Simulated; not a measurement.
# Simulated STM of Cr monolayer on Nb(110), started antiferromagnetic, part 2 of 3

What would an STM show on Cr monolayer on Nb(110), started antiferromagnetic at several biases?

Plane-wave DFT, PBE, built-in PAW (the session's first sound run).

So far, work function, upper face (eV): step 2 (relaxation) 3.94.

## 3. Band densities for the images (continued)

Band density in the ca plane at fractional y = 0.000, with atoms of Nb and Cr within 0.2 Å of it.

Ten steps, logarithmic in the rise over the least value, from '0' (0.00 Å⁻³) to '9' (0.41 Å⁻³), each cell a mean:
```
65433333344566543332233689742100000000000000
54333333333355322233322455542110000000000000
32222333333344322233322223432110000000000000
22222343333333333234332223332100000000000000
22233554333333333455543222221100000000000000
22345665544333334556653222221100000000000000
22335565443333334556553222221100000000000000
22222454333333333345432223322100000000000000
32222333333333322233322223332110000000000000
43222333333344322233322234442110000000000000
65433333333455433333333577642100000000000000
65543333345666653332233699842100000000000000
```
Columns run along c (16.0 Å, from fractional 0.33 to 0.94 of the cell), rows up along a (4.7 Å). Atoms in or near the plane, at fractional coordinates: Nb at (0.41, 0.50), Nb at (0.50, 0.00), Nb at (0.59, 0.50), Cr at (0.68, 0.00).

Band density in the ca plane at fractional y = 0.000, with atoms of Nb and Cr within 0.2 Å of it.

Ten steps, logarithmic in the rise over the least value, from '0' (0.0 Å⁻³) to '9' (1.7 Å⁻³), each cell a mean:
```
55433222233455443322223689752100000000000000
54322222222344322332222355532100000000000000
32222233322333222233221123322100000000000000
22112343333333222334321122221100000000000000
22223454333332233345432222221100000000000000
22234555433322334555553222211100000000000000
22224554433322233455543222211100000000000000
22222453333333223345422222221100000000000000
32212333323333222233321122222100000000000000
43222233322344222333222234432100000000000000
54432222233355433322223577642100000000000000
55543222234555543322224799853100000000000000
```
Columns run along c (16.0 Å, from fractional 0.33 to 0.94 of the cell), rows up along a (4.7 Å). Atoms in or near the plane, at fractional coordinates: Nb at (0.41, 0.50), Nb at (0.50, 0.00), Nb at (0.59, 0.50), Cr at (0.68, 0.00).

By hand: a state at energy E under a flat barrier decays with κ = 0.512 √(barrier in eV) Å⁻¹. For the window at +0.3 V the mean barrier is 3.93 − (+0.15) = 3.78 eV, so κ = 1.00 Å⁻¹ for states at the zone centre; the fit gives 1.00 Å⁻¹. The two agree.

Over the biases and setpoints the corrugation runs from 0.0012 to 0.050 Å.

## 4. Another functional: hamiltonian.xc = "lda"

This step: plane-wave DFT, LDA, built-in PAW; Tersoff-Hamann images, but for the change named below.

The geometry is kept and the functional is LDA; other changes against the main runs: but for the change named below files.

Contents of input.yaml:

```yaml
crystal:
  lattice:
    - [4.6669047558, 0.0, 0.0]
    - [0.0, 3.3, 0.0]
    - [0.0, 0.0, 26.1203839893]
  atoms:
    - { symbol: Nb, position: [0.0, 0.0, 0.3254163493] }
    - { symbol: Nb, position: [0.5, 0.5, 0.3254163493] }
    - { symbol: Nb, position: [0.0, 0.5, 0.4147508851] }
    - { symbol: Nb, position: [0.5, 0.0, 0.4147508851] }
    - { symbol: Nb, position: [0.0, 0.0, 0.5046405409] }
    - { symbol: Nb, position: [0.5, 0.5, 0.5046405575] }
    - { symbol: Nb, position: [0.0, 0.5, 0.5946384038] }
    - { symbol: Nb, position: [0.5, 0.0, 0.594638421] }
    - { symbol: Cr, position: [0.0, 0.0, 0.6750540191], spin: 3.0 }
    - { symbol: Cr, position: [0.5, 0.5, 0.6750540347], spin: -3.0 }
magnetization:
  spin_polarized: true
kpoints:
  mp_grid: { grid: [14, 18, 1] }
hamiltonian:
  xc: lda
scf:
  occupations: { method: fermi_dirac, width: 0.05 }
  convergence: { dr2_threshold: 1.0e-09 }
  n_extra_bands: 22
efield:
  axis: 3
  dipole_correction: true
  ramp_position: 0.97
  ramp_width: 0.06
output:
  band_densities: [{ e_range: [-1.0, 0] }, { e_range: [0, 1.0] }]
  write_potential: true
  write_density: true
  volumetric_format: npy
```

Command:

```
> dft run input.yaml --threads 8 --pin off --max-ram 12288MiB --backend cpu --events-out ev --progress --plain --runs-dir out
```

Elapsed: 3.2 min, on 8 threads of Arm Neoverse V2, shared host; peak memory 5.8 GiB; 25 min of CPU time.

This step gave:

```
energy at zero smearing        : -42179.9579 eV
work function, upper face      : 4.251 eV
work function, lower face      : 4.797 eV
dipole along the normal        : 0.04645 e·Å
decay constant at -1 V         : 1.150 Å⁻¹
decay constant at +1 V         : 1.018 Å⁻¹
step between the vacuum levels : -0.5458 eV
```

Tip height over the top atom over a1 and a2. Constant current at the density 7.434e-04 e/Å^3, sample bias -1 V.

Ten even steps from '_' (2.991 Å) to '@' (3.007 Å):
```
__..++%%@@@@**--::--**@@@@%%++..
__..++%%@@%%**--::--**%%@@%%++..
__..++%%@@%%**--::--**%%@@%%++..
__..++%%@@%%**--..--**%%@@%%++..
__..++%%@@%%++--..--++%%@@%%++..
..::++%%@@%%++::..::++%%@@%%++::
..--++%%@@%%++..__..++%%@@%%++--
..--**%%@@%%++..__..++%%@@%%**--
::--**%%@@%%++..__..++%%@@%%**--
::--**%%@@%%++..__..++%%@@%%**--
::--**@@@@%%++..__..++%%@@@@**--
----**@@@@%%++..__..++%%@@@@**--
::--**@@@@%%++..__..++%%@@@@**--
::--**%%@@%%++..__..++%%@@%%**--
::--**%%@@%%++..__..++%%@@%%**--
..--**%%@@%%++..__..++%%@@%%**--
..--++%%@@%%++..__..++%%@@%%++--
..::++%%@@%%++::..::++%%@@%%++::
__..++%%@@%%++--..--++%%@@%%++..
__..++%%@@%%**--..--**%%@@%%++..
__..++%%@@%%**--::--**%%@@%%++..
__..++%%@@%%**--::--**%%@@%%++..
__..++%%@@@@**--::--**@@@@%%++..
__..++%%@@@@**------**@@@@%%++..
```
Columns: a1 from 0 to 0.938; rows upwards: a2 from 0 to 0.958.

Tip height over the top atom over a1 and a2. Constant current at the density 7.434e-04 e/Å^3, sample bias -1 V, tip polarisation 0.4 along the up spin.

Ten even steps from '0' (2.943 Å) to '9' (3.033 Å):
```
9999875434578999
9999865434568999
9999865333568999
9998764323467899
9988754323457889
8888753212357888
8887653111356788
8887643101346788
8877542101245778
7776542000245677
7776532000235677
7776532000235677
7776532000235677
7776542000245677
8877542101245778
8887643101346788
8887653111356788
8888753212357888
9988754323457889
9998764323467899
9999865333568999
9999865434568999
9999875434578999
9999875434578999
```
Columns: a1 from 0 to 0.938; rows upwards: a2 from 0 to 0.958.

Tip height over the top atom over a1 and a2. Constant current at the density 1.560e-03 e/Å^3, sample bias +1 V.

Ten even steps from '_' (2.975 Å) to '@' (3.018 Å):
```
@@@@@@##**==::______::==**##@@@@
@@@@%%##**==::..__..::==**##%%@@
%%%%%%##**==--::..::--==**##%%%%
########**++----::----++**######
**********++====--====++********
++++++******++++++++++******++++
--====++******************++====
::----++**##############**++----
..::--==**##%%%%%%%%%%##**==--::
__..::==**##%%@@@@@@%%##**==::..
____::==**##@@@@@@@@@@##**==::__
____::==**%%@@@@@@@@@@%%**==::__
____::==**##@@@@@@@@@@##**==::__
__..::==**##%%@@@@@@%%##**==::..
..::--==**##%%%%%%%%%%##**==--::
::----++**##############**++----
--====++******************++====
++++++******++++++++++******++++
**********++====--====++********
########**++----::----++**######
%%%%%%##**==--::..::--==**##%%%%
@@@@%%##**==::..__..::==**##%%@@
@@@@@@##**==::______::==**##@@@@
@@@@@@%%**==::______::==**%%@@@@
```
Columns: a1 from 0 to 0.938; rows upwards: a2 from 0 to 0.958.

Tip height over the top atom over a1 and a2. Constant current at the density 1.560e-03 e/Å^3, sample bias +1 V, tip polarisation 0.4 along the up spin.

Ten even steps from '_' (2.92 Å) to '@' (3.09 Å):
```
@@@@%%##++--..______..--++##%%@@
@@@@%%##++--..______..--++##%%@@
@@@@%%##++--..______..--++##%%@@
@@%%%%**++--..______..--++**%%%%
%%%%##**==--..______..--==**##%%
######**==--..______..--==**####
####**++==::..______..::==++**##
******++==::..______..::==++****
****++==--::..______..::--==++**
**++++==--::..______..::--==++++
++++++==--::..______..::--==++++
++++++==--::..______..::--==++++
++++++==--::..______..::--==++++
**++++==--::..______..::--==++++
****++==--::..______..::--==++**
******++==::..______..::==++****
####**++==::..______..::==++**##
######**==--..______..--==**####
%%%%##**==--..______..--==**##%%
@@%%%%**++--..______..--++**%%%%
@@@@%%##++--..______..--++##%%@@
@@@@%%##++--..______..--++##%%@@
@@@@%%##++--..______..--++##%%@@
@@@@%%##++--..______..--++##%%@@
```
Columns: a1 from 0 to 0.938; rows upwards: a2 from 0 to 0.958.

Site moment by atom:

```tsv
atom	site moment (μB)
Nb1	0.01
Nb2	-0.01
Nb3	0.01
Nb4	-0.01
Nb5	-0.05
Nb6	0.05
Nb7	-0.17
Nb8	0.17
Cr9	2.71
Cr10	-2.71
```

The work function comes to 4.25 eV, +0.32 eV from the first level.

## 5. Another functional: hamiltonian.xc = "rpbe"

This step: plane-wave DFT, RPBE, built-in PAW; Tersoff-Hamann images, but for the change named below.

The geometry is kept and the functional is RPBE; other changes against the main runs: but for the change named below files.

input.yaml: that of step 4 with these lines changed.

```diff
@@ -21,3 +21,3 @@
 hamiltonian:
-  xc: lda
+  xc: rpbe
 scf:
```

Run time: 3.2 min. Hardware: 8 threads; peak memory 5.8 GiB; 25 min of CPU time.

This step gave:

| Property | Result |
| --- | --- |
| energy at zero smearing | -43233.4855 eV |
| work function, upper face | 3.774 eV |
| work function, lower face | 4.417 eV |
| dipole along the normal | 0.05472 e·Å |
| decay constant at -1 V | 1.066 Å⁻¹ |
| decay constant at +1 V | 0.9202 Å⁻¹ |
| step between the vacuum levels | -0.6429 eV |

Tip height over the top atom over a1 and a2. Constant current at the density 7.564e-04 e/Å^3, sample bias -1 V.

Values in Å, 22 rows by 16 columns, each cell a mean:
```
2.995 2.997 3.003 3.007 3.008 3.005 2.998 2.992 2.989 2.992 2.998 3.005 3.008 3.007 3.003 2.997
2.995 2.997 3.002 3.007 3.008 3.005 2.998 2.992 2.989 2.992 2.998 3.005 3.008 3.007 3.002 2.997
2.994 2.996 3.002 3.007 3.008 3.005 2.998 2.992 2.990 2.992 2.998 3.005 3.008 3.007 3.002 2.996
2.993 2.995 3.001 3.006 3.008 3.005 2.999 2.992 2.990 2.992 2.999 3.005 3.008 3.006 3.001 2.995
2.992 2.995 3.000 3.006 3.008 3.005 2.999 2.993 2.990 2.993 2.999 3.005 3.008 3.006 3.000 2.995
2.990 2.993 3.000 3.005 3.008 3.006 3.000 2.994 2.991 2.994 3.000 3.006 3.008 3.005 3.000 2.993
2.990 2.992 2.999 3.005 3.008 3.006 3.001 2.995 2.993 2.995 3.001 3.006 3.008 3.005 2.999 2.992
2.990 2.992 2.998 3.005 3.008 3.007 3.002 2.996 2.994 2.996 3.002 3.007 3.008 3.005 2.998 2.992
2.989 2.992 2.998 3.005 3.008 3.007 3.002 2.997 2.995 2.997 3.002 3.007 3.008 3.005 2.998 2.992
2.989 2.992 2.998 3.005 3.008 3.007 3.003 2.997 2.995 2.997 3.003 3.007 3.008 3.005 2.998 2.992
2.989 2.992 2.998 3.005 3.008 3.007 3.003 2.998 2.995 2.998 3.003 3.007 3.008 3.005 2.998 2.992
2.989 2.992 2.998 3.005 3.008 3.007 3.003 2.997 2.995 2.997 3.003 3.007 3.008 3.005 2.998 2.992
2.989 2.992 2.998 3.005 3.008 3.007 3.002 2.997 2.995 2.997 3.002 3.007 3.008 3.005 2.998 2.992
2.990 2.992 2.998 3.005 3.008 3.007 3.002 2.996 2.994 2.996 3.002 3.007 3.008 3.005 2.998 2.992
2.990 2.992 2.999 3.005 3.008 3.006 3.001 2.995 2.993 2.995 3.001 3.006 3.008 3.005 2.999 2.992
2.990 2.993 2.999 3.005 3.008 3.006 3.000 2.995 2.992 2.995 3.000 3.006 3.008 3.005 2.999 2.993
2.992 2.995 3.000 3.005 3.008 3.005 2.999 2.993 2.991 2.993 2.999 3.005 3.008 3.005 3.000 2.995
2.993 2.995 3.001 3.006 3.008 3.005 2.999 2.992 2.990 2.992 2.999 3.005 3.008 3.006 3.001 2.995
2.994 2.996 3.002 3.007 3.008 3.005 2.998 2.992 2.990 2.992 2.998 3.005 3.008 3.007 3.002 2.996
2.995 2.997 3.002 3.007 3.008 3.005 2.998 2.992 2.989 2.992 2.998 3.005 3.008 3.007 3.002 2.997
2.995 2.997 3.003 3.007 3.008 3.005 2.998 2.992 2.989 2.992 2.998 3.005 3.008 3.007 3.003 2.997
2.995 2.998 3.003 3.007 3.008 3.005 2.998 2.992 2.989 2.992 2.998 3.005 3.008 3.007 3.003 2.998
```
Columns: a1 from 0 to 0.938; rows upwards: a2 from 0 to 0.958.

Tip height over the top atom over a1 and a2. Constant current at the density 7.564e-04 e/Å^3, sample bias -1 V, tip polarisation 0.4 along the up spin.

Ten even steps from '_' (2.92 Å) to '@' (3.06 Å):
```
@@@@@@%%##**==--::--==**##%%@@@@
@@@@@@%%##**==--::--==**##%%@@@@
@@@@@@%%##++==::::::==++##%%@@@@
@@@@%%%%##++--::::::--++##%%%%@@
%%%%%%##**++--::..::--++**##%%%%
%%%%%%##**==--......--==**##%%%%
%%%%####++==::......::==++####%%
######**++==::..__..::==++**####
######**++--::______::--++**####
####****++--::______::--++****##
####****==--..______..--==****##
####****==--..______..--==****##
####****==--..______..--==****##
####****++--::______::--++****##
######**++--::______::--++**####
######**++==::..__..::==++**####
%%%%####++==::......::==++####%%
%%%%%%##**==--......--==**##%%%%
%%%%%%##**++--::..::--++**##%%%%
@@@@%%%%##++--::::::--++##%%%%@@
@@@@@@%%##++==::::::==++##%%@@@@
@@@@@@%%##**==--::--==**##%%@@@@
@@@@@@%%##**==--::--==**##%%@@@@
@@@@@@%%##**==--::--==**##%%@@@@
```
Columns: a1 from 0 to 0.938; rows upwards: a2 from 0 to 0.958.

Tip height over the top atom over a1 and a2. Constant current at the density 1.830e-03 e/Å^3, sample bias +1 V.

Ten even steps from '0' (2.973 Å) to '9' (3.019 Å):
```
9998642000246899
9988642101246889
8887653111356788
7777654323456777
6666655434556666
5556665555566655
3455666666666554
2345677777776543
1135678888876531
0124688999886421
0024689999986420
0024689999986420
0024689999986420
0124688999886421
1135678888876531
2345677777776543
3455666666666554
5556665555566655
6666655434556666
7777654323456777
8887653111356788
9988642101246889
9998642000246899
9998642000246899
```
Columns: a1 from 0 to 0.938; rows upwards: a2 from 0 to 0.958.

Tip height over the top atom over a1 and a2. Constant current at the density 1.830e-03 e/Å^3, sample bias +1 V, tip polarisation 0.4 along the up spin.

Values in Å, 22 rows by 16 columns, each cell a mean:
```
3.11 3.10 3.08 3.06 3.02 2.98 2.94 2.91 2.90 2.91 2.94 2.98 3.02 3.06 3.08 3.10
3.10 3.10 3.08 3.06 3.02 2.98 2.94 2.91 2.90 2.91 2.94 2.98 3.02 3.06 3.08 3.10
3.10 3.09 3.08 3.05 3.02 2.98 2.94 2.91 2.90 2.91 2.94 2.98 3.02 3.05 3.08 3.09
3.09 3.08 3.07 3.04 3.01 2.98 2.94 2.91 2.90 2.91 2.94 2.98 3.01 3.04 3.07 3.08
3.08 3.07 3.06 3.04 3.01 2.97 2.94 2.91 2.90 2.91 2.94 2.97 3.01 3.04 3.06 3.07
3.07 3.06 3.05 3.03 3.00 2.97 2.93 2.91 2.90 2.91 2.93 2.97 3.00 3.03 3.05 3.06
3.06 3.05 3.04 3.02 2.99 2.96 2.93 2.91 2.90 2.91 2.93 2.96 2.99 3.02 3.04 3.05
3.05 3.05 3.03 3.02 2.99 2.96 2.93 2.91 2.90 2.91 2.93 2.96 2.99 3.02 3.03 3.05
3.04 3.04 3.03 3.01 2.99 2.96 2.93 2.91 2.90 2.91 2.93 2.96 2.99 3.01 3.03 3.04
3.04 3.03 3.02 3.01 2.98 2.96 2.93 2.91 2.90 2.91 2.93 2.96 2.98 3.01 3.02 3.03
3.04 3.03 3.02 3.00 2.98 2.96 2.93 2.91 2.90 2.91 2.93 2.96 2.98 3.00 3.02 3.03
3.04 3.03 3.02 3.01 2.98 2.96 2.93 2.91 2.90 2.91 2.93 2.96 2.98 3.01 3.02 3.03
3.04 3.04 3.03 3.01 2.98 2.96 2.93 2.91 2.90 2.91 2.93 2.96 2.98 3.01 3.03 3.04
3.05 3.04 3.03 3.01 2.99 2.96 2.93 2.91 2.90 2.91 2.93 2.96 2.99 3.01 3.03 3.04
3.06 3.05 3.04 3.02 2.99 2.96 2.93 2.91 2.90 2.91 2.93 2.96 2.99 3.02 3.04 3.05
3.07 3.06 3.05 3.03 3.00 2.97 2.93 2.91 2.90 2.91 2.93 2.97 3.00 3.03 3.05 3.06
3.08 3.07 3.06 3.04 3.01 2.97 2.94 2.91 2.90 2.91 2.94 2.97 3.01 3.04 3.06 3.07
3.09 3.08 3.07 3.04 3.01 2.97 2.94 2.91 2.90 2.91 2.94 2.97 3.01 3.04 3.07 3.08
3.10 3.09 3.07 3.05 3.02 2.98 2.94 2.91 2.90 2.91 2.94 2.98 3.02 3.05 3.07 3.09
3.10 3.10 3.08 3.06 3.02 2.98 2.94 2.91 2.90 2.91 2.94 2.98 3.02 3.06 3.08 3.10
3.11 3.10 3.08 3.06 3.02 2.98 2.94 2.91 2.90 2.91 2.94 2.98 3.02 3.06 3.08 3.10
3.11 3.10 3.09 3.06 3.02 2.98 2.94 2.91 2.90 2.91 2.94 2.98 3.02 3.06 3.09 3.10
```
Columns: a1 from 0 to 0.938; rows upwards: a2 from 0 to 0.958.

Site moment by atom:

```tsv
atom	site moment (μB)
Nb1	0.01
Nb2	-0.01
Nb3	0.01
Nb4	-0.01
Nb5	-0.07
Nb6	0.07
Nb7	-0.23
Nb8	0.23
Cr9	3.01
Cr10	-3.01
```

The work function comes to 3.77 eV, -0.15 eV from the first level.

## 6. A changed input

This step: plane-wave DFT, PBE, built-in PAW; Tersoff-Hamann images.

A run with a changed input: it repeats the earlier run that gave the images with kpoints.mp_grid.grid from [14, 18, 1] to [3, 5, 1]; its output block differs too.

input.yaml: that of step 5 with these lines changed.

```diff
@@ -19,5 +19,5 @@
 kpoints:
-  mp_grid: { grid: [14, 18, 1] }
+  mp_grid: { grid: [3, 5, 1] }
 hamiltonian:
-  xc: rpbe
+  xc: pbe
 scf:
```

Elapsed: 17 s, on 8 threads; peak memory 1.7 GiB.

```tsv
quantity	this run	earlier run	difference
work function, upper face (eV)	3.853	3.927	-0.074
work function, lower face (eV)	4.547	4.549	-0.0020
dipole along the normal (e·Å)	0.05908	0.05291	0.0062
decay constant at -1 V (Å⁻¹)	1.112	1.101	0.012
corrugation at -1 V, setpoint from 3 Å (Å)	0.01863	0.01673	0.0019
corrugation at -1 V, setpoint from 3 Å, polarised tip (Å)	0.1015	0.1252	-0.024
decay constant at +1 V (Å⁻¹)	0.9519	0.9610	-0.0092
corrugation at +1 V, setpoint from 3 Å (Å)	0.03546	0.04512	-0.0097
```

What moves beyond 0.01 in its unit (for the dipole 0.5 % and 5e-5 e·Å, for corrugations under 0.1 Å a tenth of their size): dipole along the normal (+0.00617 e·Å), work function, upper face (-0.0745 eV), corrugation at -1 V, setpoint from 3 Å, polarised tip (-0.0237 Å), corrugation at +1 V, setpoint from 3 Å (-0.00966 Å) and decay constant at -1 V (+0.0116 Å⁻¹).

The change shows in the results, which are not taken further.

[end of part 2 of 3]

[Logs are printed without paths, hosts, clocks, repeated set-up lines and the standing remarks that a program may print on its own settings, such as how far it seeks lower states.]

[Hosts, paths, dates, database ids (printed as entryN), source tags and the programs' standing remarks are cut or masked in the printed files.]
